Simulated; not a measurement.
# From contact to tunnelling in a linear Sn chain

Aim: how does the conductance of a linear Sn chain fall as one bond is opened?

Calculated with an electronic-structure code; DFT PBEsol, plane waves, PAW; relaxation of a chain's period, in the first sound run; inputs show where later runs differ.

**1. Starting point**

The cell holds 1 atom: 1 Sn. Its edges and angles: a = 7.500 Å, b = 7.500 Å, c = 2.585 Å, α = 90.0°, β = 90.0°, γ = 90.0°. Vacuum lies along a and b. The structure's axis is c.

As a file:

```cif
data_structure
_symmetry_space_group_name_H-M 'P 1'
_symmetry_Int_Tables_number 1
_cell_length_a 7.5000
_cell_length_b 7.5000
_cell_length_c 2.5854
_cell_angle_alpha 90.000
_cell_angle_beta 90.000
_cell_angle_gamma 90.000
_cell_volume 145.43
loop_
_atom_site_label
_atom_site_type_symbol
_atom_site_fract_x
_atom_site_fract_y
_atom_site_fract_z
_atom_site_occupancy
Sn1 Sn 0.50000 0.50000 0.00000 1
```

**2. Relaxation of atoms and period**

Band widths follow the bond lengths, so the chain is relaxed first. The atoms and the third cell vector are free; the box across stays fixed as vacuum. Moments are seeded so that a magnetic state can form if it lies lower. A Fermi-Dirac smearing is set since the result may be a metal. The pressure printed is a third of the stress's trace over the whole box, vacuum included; only the stress along the axis is relaxed.

input.yaml reads:

```yaml
crystal:
  lattice:
    - [7.5, 0.0, 0.0]
    - [0.0, 7.5, 0.0]
    - [0.0, 0.0, 2.5854]
  atoms:
    - { symbol: Sn, position: [0.5, 0.5, 0.0], spin: 0.5 }
magnetization:
  spin_polarized: true
kpoints:
  mp_grid: { grid: [1, 1, 31] }
scf:
  occupations: { method: fermi_dirac, width: 0.05 }
hamiltonian:
  xc: pbesol
relax:
  cell: { fix: [a, b, alpha, beta, gamma] }
  max_steps: 60
```

Launch:

```bash
$ dft run input.yaml --threads 4 --pin off --max-ram 8192MiB --backend cpu --events-out ev --progress --plain --runs-dir out
```

Numbers of over 12 decimals in the logs are rounded to 6 here.

Log:

```text
Engine: dft, aarch64-unknown-linux-gnu
Pseudopotentials: kind: paw
Pseudopotential: Sn, paw, valence charge 14, recommended cutoff 420 eV (normal), Sn.paw
Functional definition: PBEsol
  exchange = pbesol_x
  correlation = pbesol_c
Crystal: 1 atoms, lattice volume = 145.429 Å³
Basis set: ecut = 420 eV, 2857 PW (Γ), exchange–correlation on 108×108×36 points (8 copies of the dense FFT grid, shifted against one another)
Bands: 12, of which v1, the nominal top of the filled ones, is band 7 counted from 1 (6 counted from 0)
Symmetry: 16 space group operations
Space group: P4/mmm (ITA 123), of the structure as read, at distance tolerance 5.3e-5 Å
Magnetic group: BNS 123.339 (UNI 999), of the structure as read, at distance tolerance 5.3e-5 Å
k-points: 16 of 31
Non-local potential: Sn, projectors of the file, l = 0: 2, l = 1: 2, l = 2: 2, l = 3: 2
PAW form: soft (Blöchl's): semilocal exchange-correlation on the pseudo side does not see the compensation charge
PAW frozen core: Sn, regenerated for the run's functional, and the local potential with it (the file was generated under x = pbe(κ = 0.804, μ = 0.219515), c = pbe(β = 0.066725))
PAW one-centre angular grid: Sn, 590 points (default); XC on 64 Gauss nodes
Initial density: superposition of atomic densities (neutral atoms: chi_scale 0, normalization atom)
Starting moments: Σ|m| = 0.5 μB on 1 of 1 site
Initial wavefunctions: pseudopotential atomic-orbital guess
Functional: x = pbesol(κ = 0.804, μ = 0.123457), c = pbesol(β = 0.046)
iter 1 solved again at ethr=1.34e-3 eV; its pass at ethr=3.10e-3 eV (dr2=1.87e-1 eV) is discarded
SCF iter   1: F=—  HF=-5948.206104 eV  |F-HF|=—  |Δ(HF+E_count)|=         —  Δρ=1.23e-2 (↑1.23e-2 ↓1.10e-2)  dr2=1.89e-1  dr2_m=1.57e-1  M=0.055 μB ∫|m|=0.055 μB  β_m=0.30  ethr=1.34e-3  ⟨swp⟩=1.0  Hψ=3453  notcnv=0
preconditioner: auto → none  [insulator: Δε(μ)=0.213 eV  Ē_g=9.006 eV  σ=0.050 eV  W_gap=0.52  n_scr=12 (ndim 8)  ℏωp=6.2 eV  f_vac=0.606  D(μ)=0.84/eV (n_scr^D=4)  ε∞_Penn≈1.5]
SCF iter   2: F=—  HF=-5948.170168 eV  |F-HF|=—  |Δ(HF+E_count)|=   3.59e-2  Δρ=8.42e-3 (↑8.42e-3 ↓7.81e-3)  dr2=6.58e-2  dr2_m=7.86e-2  M=0.046 μB ∫|m|=0.046 μB  β_m=0.30  ethr=1.34e-3  ⟨swp⟩=2.0  Hψ=481  notcnv=0
SCF iter   3: F=—  HF=-5948.152937 eV  |F-HF|=—  |Δ(HF+E_count)|=   1.72e-2  Δρ=5.59e-3 (↑5.31e-3 ↓5.59e-3)  dr2=8.41e-4  dr2_m=3.93e-2  M=0.038 μB ∫|m|=0.038 μB  β_m=0.30  ethr=4.70e-4  ⟨swp⟩=2.8  Hψ=708  notcnv=0
SCF iter   4: F=—  HF=-5948.156758 eV  |F-HF|=—  |Δ(HF+E_count)|=   3.82e-3  Δρ=3.91e-3 (↑3.78e-3 ↓3.91e-3)  dr2=1.60e-4  dr2_m=1.96e-2  M=0.032 μB ∫|m|=0.032 μB  β_m=0.30  ethr=6.01e-6  ⟨swp⟩=2.3  Hψ=699  notcnv=0
SCF iter   5: F=—  HF=-5948.158754 eV  |F-HF|=—  |Δ(HF+E_count)|=   2.00e-3  Δρ=2.73e-3 (↑2.70e-3 ↓2.73e-3)  dr2=2.85e-6  dr2_m=9.83e-3  M=0.026 μB ∫|m|=0.026 μB  β_m=0.30  ethr=1.15e-6  ⟨swp⟩=2.6  Hψ=544  notcnv=0
SCF iter   6: F=—  HF=-5948.159762 eV  |F-HF|=—  |Δ(HF+E_count)|=   1.01e-3  Δρ=1.92e-3 (↑1.92e-3 ↓1.92e-3)  dr2=2.60e-7  dr2_m=4.93e-3  M=0.022 μB ∫|m|=0.022 μB  β_m=0.30  ethr=2.04e-8  ⟨swp⟩=2.3  Hψ=614  notcnv=0
SCF iter   7: F=—  HF=-5948.160290 eV  |F-HF|=—  |Δ(HF+E_count)|=   5.28e-4  Δρ=1.36e-3 (↑1.36e-3 ↓1.36e-3)  dr2=2.28e-8  dr2_m=2.48e-3  M=0.018 μB ∫|m|=0.018 μB  β_m=0.30  ethr=1.86e-9  ⟨swp⟩=2.8  Hψ=664  notcnv=0
Mixer restart at iter 7: flushing history
spin-set hold released at iteration 7 (site moments contracting): the magnetisation degrees of freedom join the quasi-Newton model from the next iteration; the mixer history was flushed
SCF iter   8: F=—  HF=-5948.160571 eV  |F-HF|=—  |Δ(HF+E_count)|=   2.81e-4  Δρ=9.67e-4 (↑9.67e-4 ↓9.67e-4)  dr2=9.88e-9  dr2_m=1.25e-3  M=0.015 μB ∫|m|=0.015 μB  β_m=0.65  ethr=1.63e-10  ⟨swp⟩=3.5  Hψ=782  notcnv=0
SCF iter   9: F=—  HF=-5948.160915 eV  |F-HF|=—  |Δ(HF+E_count)|=   3.43e-4  Δρ=4.27e-5 (↑4.26e-5 ↓4.27e-5)  dr2=1.14e-9  dr2_m=2.43e-6  M=0.005 μB ∫|m|=0.005 μB  β_m=0.82  ethr=7.06e-11  ⟨swp⟩=4.0  Hψ=912  notcnv=0
SCF iter  10: F=—  HF=-5948.160926 eV  |F-HF|=—  |Δ(HF+E_count)|=   1.17e-5  Δρ=2.25e-5 (↑2.25e-5 ↓2.24e-5)  dr2=3.85e-10  dr2_m=6.74e-7  M=0.002 μB ∫|m|=0.003 μB  β_m=0.91  ethr=8.16e-12  ⟨swp⟩=5.2  Hψ=1252  notcnv=0
SCF iter  11: F=—  HF=-5948.160931 eV  |F-HF|=—  |Δ(HF+E_count)|=   4.23e-6  Δρ=1.54e-6 (↑1.50e-6 ↓1.54e-6)  dr2=3.26e-9  dr2_m=2.37e-9  M=0.000 μB ∫|m|=0.000 μB  β_m=0.95  ethr=2.75e-12  ⟨swp⟩=5.2  Hψ=1248  notcnv=0
SCF iter  12: F=—  HF=-5948.160931 eV  |F-HF|=—  |Δ(HF+E_count)|=   1.70e-8  Δρ=7.13e-7 (↑6.89e-7 ↓7.13e-7)  dr2=2.81e-9  dr2_m=4.84e-11  M=0.000 μB ∫|m|=0.000 μB  β_m=0.76  ethr=2.75e-12  ⟨swp⟩=4.0  Hψ=1012  notcnv=0
SCF iter  13: F=-5948.160931 eV  HF=-5948.160931 eV  |F-HF|=3.09e-11  |Δ(HF+E_count)|=   1.47e-9  Δρ=8.69e-8 (↑8.65e-8 ↓8.69e-8)  dr2=2.73e-13  dr2_m=9.96e-12  M=0.000 μB ∫|m|=0.000 μB  ethr=2.75e-12  ⟨swp⟩=3.0  Hψ=964  notcnv=0
WARN: the starting moments were not kept: the SCF closed with an absolute magnetisation of 5.6e-6 μB, where they sum to 0.5 μB in size (1 site). That is at most 0.1 of that sum. Measured as dr2_m measures the in/out step, that magnetisation stands 2.0e-12 eV from none, at or under the dr2_threshold of 1.0e-7 eV: it is no larger than a step whose dr2_m would equal this threshold. The system may hold no moment; this SC [...]
SCF 1 converged in 13 iterations: F = -5948.160931 eV  dr2 = 2.73e-13
  greatest PAW one-centre occupation: 0.992 electrons in one spin orbital (limit 2), on the Sn atom at site 0 (counted from 0), in its partial waves of l = 2
relax step   1: F+E_penalty+E_count = -5948.16093070 eV  Δ(F+E_penalty+E_count) = +0.000e0 eV  max|allowed force component| = 0.000e0 eV/Å  Δτ_max = 0.0000 Å  P = +1.104 GPa  Ω = 145.429 Å³  fix = [a, b, alpha, beta, gamma]  reactions: a +0.237, b +0.237 GPa  (13 SCF iters, dr2 threshold 1.00e-7 eV, accepted)
Crystal: 1 atoms, lattice volume = 152.373 Å³
Basis set: ecut = 420 eV, 3033 PW (Γ), exchange–correlation on 108×108×36 points (8 copies of the dense FFT grid, shifted against one another)
Initial density: handed on by an earlier stage of this run
Starting moments: Σ|m| = 0.5 μB on 1 of 1 site; this step starts from the density that it was given
Initial wavefunctions: those handed on with the density
iter 1 solved again at ethr=4.03e-5 eV; its pass at ethr=3.10e-3 eV (dr2=5.64e-3 eV) is discarded
SCF iter   1: F=—  HF=-5948.208148 eV  |F-HF|=—  |Δ(HF+E_count)|=         —  Δρ=8.61e-4 (↑8.23e-4 ↓8.61e-4)  dr2=5.89e-3  dr2_m=2.28e-4  M=-0.007 μB ∫|m|=0.008 μB  β_m=0.30  ethr=4.03e-5  ⟨swp⟩=1.7  Hψ=3326  notcnv=0
[...]
preconditioner: auto → LDOS  [metal: Δε(μ)=0.052 eV  Ē_g=8.393 eV  σ=0.050 eV  W_gap=0.25  n_scr=12 (ndim 8)  ℏωp=6.0 eV  f_vac=0.630  D(μ)=1.86/eV (n_scr^D=8)]
spin=Collinear: LDOS preconditioning applied to the charge; magnetization (m = ρ↑ − ρ↓) channel mixes plain (no charge-response kernel on spin).
SCF iter   2: F=—  HF=-5948.206895 eV  |F-HF|=—  |Δ(HF+E_count)|=   1.47e-6  Δρ=1.24e-5 (↑1.24e-5 ↓1.24e-5)  dr2=1.74e-7  dr2_m=2.14e-12  M=-0.000 μB ∫|m|=0.000 μB  β_m=0.56  ethr=2.80e-9  ⟨swp⟩=2.2  Hψ=576  notcnv=0
SCF iter   3: F=—  HF=-5948.206896 eV  |F-HF|=—  |Δ(HF+E_count)|=   3.33e-7  Δρ=1.90e-6 (↑1.90e-6 ↓1.90e-6)  dr2=3.05e-9  dr2_m=3.79e-13  M=-0.000 μB ∫|m|=0.000 μB  β_m=0.63  ethr=1.24e-9  ⟨swp⟩=2.4  Hψ=608  notcnv=0
SCF iter   4: F=—  HF=-5948.206896 eV  |F-HF|=—  |Δ(HF+E_count)|=   1.24e-8  Δρ=3.14e-7 (↑3.12e-7 ↓3.14e-7)  dr2=1.40e-10  dr2_m=6.82e-14  M=-0.000 μB ∫|m|=0.000 μB  β_m=0.76  ethr=2.18e-11  ⟨swp⟩=2.1  Hψ=458  notcnv=0
SCF iter   5: F=-5948.206896 eV  HF=-5948.206896 eV  |F-HF|=1.00e-11  |Δ(HF+E_count)|=   4.56e-9  Δρ=4.56e-8 (↑4.56e-8 ↓4.51e-8)  dr2=6.22e-12  dr2_m=1.04e-14  M=-0.000 μB ∫|m|=0.000 μB  ethr=1.00e-12  ⟨swp⟩=6.4  Hψ=1521  notcnv=0
the starting moments were not kept: the SCF closed with an absolute magnetisation of 5.8e-7 μB, where they sum to 0.5 μB in size (1 site). That is at most 0.1 of that sum. Measured as dr2_m measures the in/out step, that magnetisation stands 2.5e-14 eV from none, at or under the dr2_threshold of 1.0e-11 eV: it is no larger than a step whose dr2_m would equal this threshold.
SCF 3 converged in 5 iterations: F = -5948.206896 eV  dr2 = 6.22e-12
relax step   3: F+E_penalty+E_count = -5948.20689561 eV  Δ(F+E_penalty+E_count) = -4.060e-4 eV  max|allowed force component| = 0.000e0 eV/Å  Δτ_max = 0.0000 Å  P = +0.140 GPa  Ω = 152.373 Å³  fix = [a, b, alpha, beta, gamma]  reactions: a +0.236, b +0.236 GPa  stress off target by 5.28e-2 GPa on what of the cell is left free  SCF on the basis re-selected at this cell (its energy is not comparable with the rows above)  (5 SCF iters)
[...]
relax step   4: F+E_penalty+E_count = -5948.20694177 eV  Δ(F+E_penalty+E_count) = -4.616e-5 eV  max|allowed force component| = 0.000e0 eV/Å  Δτ_max = 0.0000 Å  P = +0.143 GPa  Ω = 152.246 Å³  energy of the carried Pulay correction = +7.750e-6 eV  fix = [a, b, alpha, beta, gamma]  reactions: a +0.237, b +0.237 GPa  (6 SCF iters, dr2 threshold 6.98e-9 eV, accepted)
[...]
relax step   5: F+E_penalty+E_count = -5948.20704281 eV  Δ(F+E_penalty+E_count) = -1.010e-4 eV  max|allowed force component| = 0.000e0 eV/Å  Δτ_max = 0.0000 Å  P = +0.164 GPa  Ω = 151.622 Å³  energy of the carried Pulay correction = +4.587e-5 eV  fix = [a, b, alpha, beta, gamma]  reactions: a +0.238, b +0.238 GPa  (7 SCF iters, accepted)
iter 1 solved again at ethr=6.19e-7 eV; its pass at ethr=3.10e-3 eV (dr2=8.66e-5 eV) is discarded
SCF iter   1: F=—  HF=-5948.206996 eV  |F-HF|=—  |Δ(HF+E_count)|=         —  Δρ=2.06e-6 (↑2.05e-6 ↓2.06e-6)  dr2=5.37e-9  dr2_m=8.76e-12  M=0.000 μB ∫|m|=0.000 μB  β_m=0.30  ethr=6.19e-7  ⟨swp⟩=3.4  Hψ=3706  notcnv=0
eigensolver tolerance schedule: the retry pair's looser diagonalisation over-reported the residual by 16135.66 of it (diagonalisation noise at an unbounded share of the residual, at the tolerance the schedule requests for it); recorded, not acted on — ethr = c·dr2/N_el stays at c = 1.0e-1
preconditioner: auto → LDOS  [metal: Δε(μ)=0.103 eV  Ē_g=8.434 eV  σ=0.050 eV  W_gap=0.46  n_scr=12 (ndim 8)  ℏωp=6.0 eV  f_vac=0.630  D(μ)=1.61/eV (n_scr^D=8)]
spin=Collinear: LDOS preconditioning applied to the charge; magnetization (m = ρ↑ − ρ↓) channel mixes plain (no charge-response kernel on spin).
SCF iter   2: F=—  HF=-5948.206996 eV  |F-HF|=—  |Δ(HF+E_count)|=   1.16e-7  Δρ=1.37e-6 (↑1.36e-6 ↓1.37e-6)  dr2=2.03e-9  dr2_m=6.72e-12  M=0.000 μB ∫|m|=0.000 μB  β_m=0.49  ethr=3.83e-11  ⟨swp⟩=3.1  Hψ=782  notcnv=0
SCF iter   3: F=—  HF=-5948.206996 eV  |F-HF|=—  |Δ(HF+E_count)|=   5.47e-9  Δρ=4.01e-7 (↑3.99e-7 ↓4.01e-7)  dr2=1.46e-10  dr2_m=3.30e-12  M=0.000 μB ∫|m|=0.000 μB  β_m=0.55  ethr=1.45e-11  ⟨swp⟩=2.2  Hψ=489  notcnv=0
SCF iter   4: F=-5948.206996 eV  HF=-5948.206996 eV  |F-HF|=2.09e-11  |Δ(HF+E_count)|=  6.53e-10  Δρ=7.39e-8 (↑6.99e-8 ↓7.39e-8)  dr2=9.02e-12  dr2_m=1.52e-12  M=0.000 μB ∫|m|=0.000 μB  ethr=1.00e-12  ⟨swp⟩=4.2  Hψ=1676  notcnv=0
the starting moments were not kept: the SCF closed with an absolute magnetisation of 7.5e-6 μB, where they sum to 0.5 μB in size (1 site). That is at most 0.1 of that sum. Measured as dr2_m measures the in/out step, that magnetisation stands 3.7e-12 eV from none, at or under the dr2_threshold of 1.0e-11 eV: it is no larger than a step whose dr2_m would equal this threshold.
SCF 6 converged in 4 iterations: F = -5948.206996 eV  dr2 = 9.02e-12
relax step   6: F+E_penalty+E_count = -5948.20699596 eV  Δ(F+E_penalty+E_count) = +4.686e-5 eV  max|allowed force component| = 0.000e0 eV/Å  Δτ_max = 0.0000 Å  P = +0.164 GPa  Ω = 151.622 Å³  fix = [a, b, alpha, beta, gamma]  reactions: a +0.238, b +0.238 GPa  stress off target by 1.75e-2 GPa on what of the cell is left free  SCF on the basis re-selected at this cell (its energy is not comparable with the rows above)  (4 SCF iters)
basis re-selected at this cell: Δ(F+E_penalty+E_count) = +4.686e-5 eV, ΔP = +0.000 GPa vs the last step (what re-selecting the basis moved, of the pressure what is left beyond the Pulay correction that the steps carried, after the strain that the cell walked since its last selection, with what the two solves' SCF thresholds leave and, on support functions, any second-order correction that the steps lacked; it is no measure of the basis error at this ecutwfc). This SCF's stress stands 1.75e-2 GPa from its target on what of the cell is left free (relax.cell.stress_tol is 5.00e-2 GPa) and its largest allowed force component is 0.00e0 eV/Å (relax.f_tol is 1.00e-2 eV/Å): [rest of the remark cut]
SCF converged after 4 iterations
Magnetization: 0.0000 μB (7.0000 up, 7.0000 down)
Absolute magnetization: 0.0000 μB (∫|ρ↑−ρ↓|, with the PAW one-centre terms)
Spin contamination: 0.0000 ħ² per cell (⟨S²⟩ above its minimum at these occupations)
Per-site moments (μB) at R_I (Å): [(2.1231957822335435e-6, 1.111891)]
Free energy (F): -5948.206996 eV
Harris-Foulkes:  -5948.206996 eV  (|F-HF|=2.09e-11)
Internal energy: -5948.194893 eV  (E = F + TS)
E sigma→0 (E₀):  -5948.200944 eV
Entropy (-TS):   -0.012103 eV (-12.103 meV/atom)
Fermi energy:    -1.783249 eV
--- Per-component energies (eV) ---
  E_band       = -252.623808
  E_kinetic    = 186.019016
  E_local      = -2519.578024  (includes V_loc(G=0)·N_el)
  E_nonlocal   = -30.767196
  E_hartree    = 1279.694288
  E_xc         = -377.941272
  E_vxc        = -94.992521  (∫ρ·V_xc dr)
  E_paw        = -4063.793755  (= ΣΔE_a)
  E_vpaw       = -352.693592  (= ΣTr[D̂ρ^β])
  E_aug_tail   = -0.000000  (compensation charges beyond the density's cutoff)
  E_ewald      = -422.112788
  E_core_change = 0.284840  (= ΣΔE_core)
  E_smearing   = -0.012103  (= −TS)
  E_closure    = 0.000000  (closes the sum)
  Σ components = -5948.206996   (vs F -5948.206996, Δ=0.00e0)
--- Forces (eV/Å), atoms counted from 1 ---
  atom   1  Sn     0.00000000     0.00000000     0.00000000
  max |Σ_I F_I| component: 0.00e0 eV/Å
--- Stress (GPa, compression-positive) ---
        0.237956       0.000000       0.000000
        0.000000       0.237956       0.000000
        0.000000       0.000000       0.017510
  P = ⅓ Tr σ = 0.1645 GPa (1.645 kbar)
--- Relaxed structure (4 steps of the walk, 4 accepted, 2 SCFs on fresh bases) ---
  F+E_penalty+E_count = -5948.20699596 eV   max|allowed force component| = 0.000e0 eV/Å   (the final SCF, on the basis selected at the relaxed cell)
  cell:  # Å, volume = 151.6215 Å³
    - [7.5, 0.0, 0.0]
    - [0.0, 7.5, 0.0]
    - [0.0, 0.0, 2.695494]
  atoms:
    - { symbol: Sn, position: [0.5, 0.5, 0.0] }
```

The job ended after 7 s (4 threads of Arm Neoverse V1, shared host; peak memory 0.41 GiB).

Relaxation path:

```csv
step,energy less that of the first step (eV),largest force component (eV/Å),pressure (GPa),volume (Å³)
1,0.0000,0.0000,1.10,145.43
2,-0.0456,0.0000,0.14,152.37
3*,-0.0460,0.0000,0.14,152.37
4,-0.0460,0.0000,0.14,152.25
5,-0.0461,0.0000,0.16,151.62
6*,-0.0461,0.0000,0.16,151.62
```

Relaxation steps marked * repeat the geometry before them on a plane-wave basis chosen anew for their cell, so energy and pressure can jump there.

```csv
cell as run,before,after,change
c (Å),2.585,2.695,+4.3 %
```

Final coordinates:

```xyz
1
Lattice="7.5000 0.0000 0.0000 0.0000 7.5000 0.0000 0.0000 0.0000 2.6955" Properties=species:S:1:pos:R:3
Sn    3.7500    3.7500    0.0000
```

Numbers from this step:

- energy at zero smearing: -5948.2009 eV
- cell length along the wire: 2.695 Å

The cell's length comes to 2.695 Å with no moment.

[end of part 1 of 4]

[Logs are printed without paths, hosts, clocks, repeated set-up lines and the standing remarks that a program may print on its own settings, such as how far it seeks lower states.]

[Hosts, paths, dates, database ids (printed as entryN), source tags and the programs' standing remarks are cut or masked in the printed files.]
